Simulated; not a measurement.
# Relaxing glassy 77ZrO2-23SiO2 (mol %) (90 atoms), part 2 of 2

Aim: bring glassy 77ZrO2-23SiO2 (mol %) (90 atoms) to a nearby minimum of the energy and see what moves.

Kohn-Sham DFT, r2SCAN, PAW (set soft_2), plane waves.

The cell: 23 Zr, 7 Si and 60 O. The quench rate of 50 K/ps far exceeds what a furnace or splat quench reaches. The starting topology of bonds comes from the classical model. Only the Γ point is sampled, in a cell whose shortest periodic width is 11 Å.

So far. Step 3 (Relaxation): The relaxation changed the energy by -36.1 meV/atom, and atoms moved by 0.16 Å r.m.s., 0.40 Å at most.

### Step 4. Local order after relaxation

Bonds before and after, by the cutoffs listed below:

```
pair  bonds before  bonds after  mean before (Å)  mean after (Å)  spread before (Å)  spread after (Å)
O-Zr           144          145            2.158           2.156              0.135             0.158
O-Si            28           28            1.616           1.632              0.049             0.026
```

Density 4.60 g/cm³, 13.05 Å³ an atom.

g(r), total and by pair (bins of 0.2 Å):

```
r (Å)  total   O-O  O-Zr   O-Si  Zr-Zr  Zr-Si  Si-Si
 1.50   0.14  0.00  0.00   1.34   0.00   0.00   0.00
 1.70   1.07  0.00  0.00  10.35   0.00   0.00   0.00
 1.90   0.51  0.00  1.49   0.00   0.00   0.00   0.00
 2.10   2.25  0.00  6.59   0.00   0.00   0.00   0.00
 2.30   0.72  0.00  2.10   0.00   0.00   0.00   0.00
 2.50   0.65  1.22  0.33   0.00   0.00   0.00   0.00
 2.70   1.24  2.68  0.14   0.00   0.00   0.00   0.00
 2.90   0.97  1.96  0.12   0.00   0.00   1.02   2.15
 3.10   1.04  1.84  0.17   0.91   0.37   0.89   1.96
 3.30   0.87  1.18  0.21   0.20   3.06   1.34   0.00
 3.50   1.00  0.62  0.63   1.44   2.77   4.71   0.00
 3.70   0.83  0.50  0.92   1.14   1.92   1.25   0.00
 3.90   0.92  0.61  0.87   2.05   1.96   0.19   1.21
 4.10   1.15  1.05  1.43   1.27   0.95   0.18   0.00
 4.30   1.10  0.70  1.64   1.57   0.49   0.48   3.08
 4.50   1.02  0.71  1.55   1.05   0.26   0.86   1.95
 4.70   1.10  0.92  1.51   0.76   0.49   1.44   1.76
 4.90   1.07  1.16  1.13   0.65   0.88   1.08   0.77
 5.10   0.97  1.17  0.86   0.59   0.74   1.11   0.74
```

Bonds by pair of elements; cutoffs follow the first minimum of g(r), held within bounds set by covalent radii, and pairs that aren't listed don't count as bonded:

```
pair A-B  cutoff (Å)  bonds  mean length (Å)  spread (Å)  shortest (Å)  B about A  A about B
    O-Zr        2.88    145             2.16       0.158          1.93       2.42       6.30
    O-Si        2.08     28             1.63       0.026          1.58      0.467          4
```

How many atoms have how many bonded neighbours:

```
element  mean   2   3  4  5   6  7  8
      O  2.88  13  41  6  0   0  0  0
     Si     4   0   0  7  0   0  0  0
     Zr  6.30   0   0  0  4  10  7  2
```

Bond angles, per cent of each kind in bins of 5°:

```csv
angle (°),O-Zr-O,Zr-O-Zr,Si-O-Zr,O-Si-O
55–60,0.3,0.0,0.0,0.0
60–65,1.0,0.0,0.0,0.0
65–70,4.1,0.0,0.0,0.0
70–75,11.7,0.0,0.0,0.0
75–80,13.0,0.0,0.0,0.0
80–85,7.9,0.0,0.0,0.0
85–90,9.2,2.4,2.2,0.0
90–95,5.9,6.4,6.7,2.4
95–100,6.1,10.4,8.9,11.9
100–105,6.9,24.0,4.4,7.1
105–110,2.5,16.0,2.2,33.3
110–115,1.8,4.8,0.0,26.2
115–120,3.8,5.6,4.4,16.7
120–125,2.0,4.0,6.7,2.4
125–130,2.3,8.0,15.6,0.0
130–135,1.5,6.4,13.3,0.0
135–140,2.3,4.0,13.3,0.0
140–145,3.8,4.8,4.4,0.0
145–150,2.5,1.6,4.4,0.0
150–155,2.3,0.8,6.7,0.0
155–160,3.6,0.0,2.2,0.0
160–165,2.3,0.0,2.2,0.0
165–170,1.8,0.0,2.2,0.0
170–175,1.0,0.0,0.0,0.0
175–180,0.5,0.8,0.0,0.0
```

Bond angles (no mean is given where the spread exceeds 20°):

| angle | count | mean (°) | spread (°) |
| --- | --- | --- | --- |
| O-Zr-O | 393 | - | - |
| Zr-O-Zr | 125 | 113 | 16.6 |
| Si-O-Zr | 45 | - | - |
| O-Si-O | 42 | 109 | 6.7 |
| Si-O-Si | 2 | 143 | 12.9 |

Bond length by coordination (bonds to H left out):

| element | coordination | atoms | mean bond length (Å) |
| --- | --- | --- | --- |
| O | 2 | 13 | 1.87 |
| O | 3 | 41 | 2.08 |
| O | 4 | 6 | 2.23 |
| Zr | 5 | 4 | 2.06 |
| Zr | 6 | 10 | 2.12 |
| Zr | 7 | 7 | 2.19 |
| Zr | 8 | 2 | 2.28 |

For some of the pairs, g(r) has its first main peak near 2.7 Å (O-O), 2.1 Å (O-Zr), 1.6 Å (O-Si), 3.4 Å (Zr-Zr) and 3.5 Å (Zr-Si). By these cutoffs 68 % of O atoms have 3, all Si atoms have 4 and 43 % of Zr atoms have 6 bonded neighbours.

### Step 5. Single point at the relaxed geometry

The electronic structure is read at the final geometry, in a run of its own.

Contents of input.yaml:

```yaml
crystal:
  lattice:
    - [10.55091, 0.0, 0.0]
    - [0.0, 10.55091, 0.0]
    - [0.0, 0.0, 10.55091]
  atoms:
    - { symbol: Zr, position: [0.12805, 0.67831, 0.19434] }
    - { symbol: Zr, position: [0.97219, 0.20262, 0.32106] }
    - { symbol: Zr, position: [0.26854, 0.51496, 0.49677] }
    - { symbol: Zr, position: [0.42919, 0.66323, 0.27689] }
    [... 80 atom lines left out ...]
    - { symbol: O, position: [0.27974, 0.77246, 0.85213] }
    - { symbol: O, position: [0.9195, 0.36487, 0.91124] }
    - { symbol: O, position: [0.23208, 0.94819, 0.49378] }
    - { symbol: O, position: [0.53553, 0.50806, 0.68452] }
    - { symbol: O, position: [0.37205, 0.93463, 0.68491] }
    - { symbol: O, position: [0.08961, 0.99865, 0.76801] }
kpoints:
  mp_grid: { grid: [1, 1, 1] }
hamiltonian:
  xc: r2scan
scf:
  occupations: { method: fixed }
output:
  forces: true
  stress: true
  populations: true
  dos:
    method: { smearing: { sigma: 0.15 } }
    de: 0.1
    projected: { site_lists: { O: [O], Si: [Si], Zr: [Zr] } }
  eigenvalues: true
  write_density: true
  write_potential: true
  volumetric_format: npy
```

On the command line:

```
> dft run input.yaml --threads 4 --pin off --max-ram 8192MiB --backend cpu --events-out ev --progress --plain --runs-dir out
```

Numbers of over 12 decimals in the logs are rounded to 6 here.

The program printed:

```text
[...]
Crystal: 90 atoms, lattice volume = 1174.545 Å³
Basis set: ecut = 500 eV, 29855 PW (Γ), exchange–correlation on 320×320×320 points (64 copies of the dense FFT grid, shifted against one another)
Bands: 422, of which v1, the nominal top of the filled ones, is band 332 counted from 1 (331 counted from 0)
Symmetry: 1 space group operations
[...]
k-points: 1
[...]
SCF iter   1: F=—  HF=-135222.745795 eV  |F-HF|=—  |Δ(HF+E_count)|=         —  Δρ=1.33e-2  dr2=2.63e0  dr2_τ=6.09e0  ethr=1.77e-3  ⟨swp⟩=5.0  Hψ=1367  notcnv=0  defer=87
[...]
SCF iter  10: F=-135224.282493 eV  HF=-135224.282493 eV  |F-HF|=9.28e-9  |Δ(HF+E_count)|=   2.28e-8  Δρ=1.99e-6  dr2=4.14e-8  dr2_τ=5.86e-9  ethr=1.51e-11  ⟨swp⟩=18.0  Hψ=3538  notcnv=0
SCF 1 converged in 10 iterations: F = -135224.282493 eV  dr2 = 4.14e-8
[...]
SCF converged after 10 iterations
Free energy (F): -135224.282493 eV
[...]
Internal energy: -135224.282493 eV  (E = F + TS)
E sigma→0 (E₀):  -135224.282493 eV
Fermi energy:    7.098011 eV
[...]
--- Forces (eV/Å), atoms counted from 1 ---
  atom   1  Zr     0.01502088     0.00936434     0.00652959
  atom   2  Zr     0.02466846    -0.00282059    -0.01067053
  atom   3  Zr     0.00396152     0.01661399    -0.00112863
  atom   4  Zr    -0.00777740     0.00347387    -0.01496660
  atom   5  Zr    -0.00074787    -0.00729197     0.00785468
  atom   6  Zr    -0.00870503    -0.00115024     0.01594431
  atom   7  Zr    -0.01375636     0.00122723     0.02754282
  atom   8  Zr     0.00163816    -0.00507032     0.01498490
  atom   9  Zr     0.02448436     0.01060421     0.00866146
  atom  10  Zr     0.00168843     0.01116455    -0.00610796
  atom  11  Zr    -0.00222324     0.00624156     0.00087467
  atom  12  Zr    -0.02647085    -0.03564824    -0.00612071
  atom  13  Zr    -0.00866092     0.00078776    -0.01517696
  atom  14  Zr    -0.00024623     0.00379385     0.01583307
[...]
atom  89  O      0.00072417    -0.00505959    -0.00314655
  atom  90  O     -0.00390585     0.00092757    -0.00714424
  max |Σ_I F_I| component: 1.58e-4 eV/Å
--- Stress (GPa, compression-positive) ---
        0.374410       1.232198       1.721619
        1.232197      -1.470843       0.962590
        1.721620       0.962589      -1.049007
  P = ⅓ Tr σ = -0.7151 GPa (-7.151 kbar)
--- Band table (eV) ---
[...]
--- Löwdin populations: 90 sites ---
  site symbol       q [e]
     0     Zr     10.4561
     1     Zr     10.3841
     2     Zr     10.3527
[...]
89      O      6.6608
  spilling = 0.006114 (of n_electrons = 664.000000)
```

Run time: 59 s. Hardware: 4 threads of Arm Neoverse V2, shared host; peak memory 3.4 GiB.

Read from the output:

```
free energy                                      : -135224.2825 eV
free energy per atom                             : -1502.4920 eV/atom
SCF cycles                                       : 10
pressure                                         : -0.7151 GPa
r.m.s. force component                           : 0.00979 eV/Å
longest force                                    : 0.05 eV/Å
Fermi energy                                     : 7.098 eV
gap (highest filled to lowest empty level) : 4.257 eV
spilling of the projection                       : 0.006114
```

Löwdin charges by element and coordination (they lack the spilled electrons, 0.045 e an atom on average):

| element | coordination | atoms | mean charge (e) | spread | least | most |
| --- | --- | --- | --- | --- | --- | --- |
| O | all | 60 | -0.738 | 0.051 | -0.832 | -0.624 |
| O | 2 | 13 | -0.734 | 0.0616 | -0.832 | -0.624 |
| O | 3 | 41 | -0.741 | 0.0495 | -0.822 | -0.66 |
| O | 4 | 6 | -0.732 | 0.031 | -0.795 | -0.702 |
| Si | all | 7 | 1.75 | 0.0254 | 1.71 | 1.79 |
| Zr | all | 23 | 1.57 | 0.0382 | 1.50 | 1.65 |
| Zr | 5 | 4 | 1.58 | 0.0408 | 1.54 | 1.65 |
| Zr | 6 | 10 | 1.57 | 0.0413 | 1.50 | 1.62 |
| Zr | 7 | 7 | 1.56 | 0.0272 | 1.50 | 1.58 |
| Zr | 8 | 2 | 1.61 | 0.0068 | 1.60 | 1.61 |

States in the cell by windows of 1 eV, zero at the Fermi level; the larger projections on atomic orbitals stand beside the total:

| from (eV) | to (eV) | total | O p | Zr d | O s |
| --- | --- | --- | --- | --- | --- |
| -18 | -17 | 42.0 | 0.2 | 3.3 | 33.1 |
| -17 | -16 | 36.9 | 0.1 | 3.0 | 30.2 |
| -16 | -15 | 3.2 | 0.0 | 0.2 | 2.7 |
| -15 | -9 | 0.0 | 0.0 | 0.0 | 0.0 |
| -9 | -8 | 1.9 | 1.3 | 0.0 | 0.1 |
| -8 | -7 | 2.2 | 1.5 | 0.1 | 0.1 |
| -7 | -6 | 9.8 | 6.6 | 0.8 | 0.8 |
| -6 | -5 | 14.5 | 10.5 | 1.7 | 0.3 |
| -5 | -4 | 41.6 | 30.2 | 7.0 | 0.5 |
| -4 | -3 | 69.9 | 53.2 | 12.7 | 0.7 |
| -3 | -2 | 72.5 | 59.8 | 8.9 | 0.7 |
| -2 | -1 | 81.8 | 72.5 | 6.0 | 0.6 |
| -1 | 0 | 64.0 | 59.6 | 2.6 | 0.3 |
| 0 | 1 | 1.8 | 1.7 | 0.1 | 0.0 |
| 1 | 4 | 0.0 | 0.0 | 0.0 | 0.0 |
| 4 | 5 | 32.5 | 3.3 | 27.0 | 0.4 |

With fixed occupations the program's Fermi level is the highest filled level; weight inside the gap is the broadening of levels at its edges.

Between -26 and -18 eV lie 48 more states.

The stored curve holds about 491 of the 664 electrons; the rest, give or take the few that broadening carries across the Fermi level, lie in deeper levels below its range.

The levels nearest the highest filled one (over half full), pooled over k-points and spins:

| level less the highest filled one (eV) | occupation |
| --- | --- |
| -0.366 | 2 |
| -0.344 | 2 |
| -0.298 | 2 |
| -0.183 | 2 |
| -0.131 | 2 |
| 0 | 2 |
| 4.26 | 0 |
| 4.36 | 0 |
| 4.39 | 0 |
| 4.44 | 0 |
| 4.53 | 0 |
| 4.55 | 0 |

Mean Löwdin charges: O -0.74, Si +1.75, Zr +1.57 e (they miss 0.61 % of the electrons, so they add up to more than the cell's charge). The largest share in the top eV of filled states is O p (94 % of the projected weight), and in the lowest eV of empty states Zr d (85 % of the projected weight).

The surroundings of Si24, one of the 7 Si atoms, nearest first, numbered as they follow in the input and with coordinates relative to it.

```csv
atom,x,y,z,distance (Å),bonds,Löwdin charge (e)
Si24,0.00,0.00,0.00,0.00,4,1.79
O59,-1.15,1.11,0.15,1.60,2,-0.80
O83,1.41,0.70,-0.30,1.61,2,-0.83
O41,0.28,-1.01,1.24,1.62,3,-0.78
O44,-0.28,-1.12,-1.18,1.66,3,-0.82
Si29,-1.18,-1.01,-2.53,2.97,4,1.77
Si28,2.84,0.85,-1.01,3.14,4,1.75
Zr14,0.47,-3.07,0.75,3.19,8,1.61
O65,-0.61,0.20,-3.40,3.46,2,-0.77
Zr3,-1.52,3.08,0.65,3.49,5,1.65
O39,0.37,3.48,0.16,3.50,3,-0.66
O87,-1.90,-2.90,0.62,3.53,3,-0.81
O67,-2.77,-0.84,-2.03,3.54,3,-0.78
```

The column of bonds counts only the pairs O-Zr within 2.88 Å, O-Si within 2.08 Å; other neighbours, such as metal atoms beside each other in a compound, aren't counted, and periodic images can show an atom twice.

### Step 6. Outcome

```json
{
  "energy change in the relaxation": "-36.13 meV/atom",
  "r.m.s. displacement": "0.1599 Å",
  "largest displacement": "0.3957 Å",
  "free energy per atom": "-1502.4920 eV/atom",
  "pressure": "-0.7151 GPa",
  "r.m.s. force component": "0.00979 eV/Å",
  "gap (highest filled to lowest empty level)": "4.257 eV",
  "wall time of the 3 DFT runs": "5.7 min"
}
```

Relaxation lowers the energy by 36.1 meV/atom and moves atoms by 0.16 Å r.m.s.; the r.m.s. force component goes from 0.72 to 0.0098 eV/Å. By the final cutoffs 3 of 172 bonded pairs parted and 4 joined. First to last step the energy falls by 3.252 eV; the largest move, 0.40 Å, is that of Zr16. The O-Si bonds change most in mean length: from 1.616 Å (spread 0.049) to 1.632 Å (spread 0.026). By these cutoffs 68 % of O atoms have 3, all Si atoms have 4 and 43 % of Zr atoms have 6 bonded neighbours. Between filled and empty levels lie 4.26 eV (at Γ alone); a semilocal functional tends to put such gaps too low. In a disordered cell it changes from sample to sample, and tail or defect levels can set it.

**Limits.** The network of bonds at the start is that of the classical potential that made the cell; in DFT 3 of its 172 bonded pairs passed out of the cutoffs and 4 came within them.

[Logs are printed without paths, hosts, clocks, repeated set-up lines and the standing remarks that a program may print on its own settings, such as how far it seeks lower states.]

[Hosts, paths, dates, database ids (printed as entryN), source tags and the programs' standing remarks are cut or masked in the printed files.]
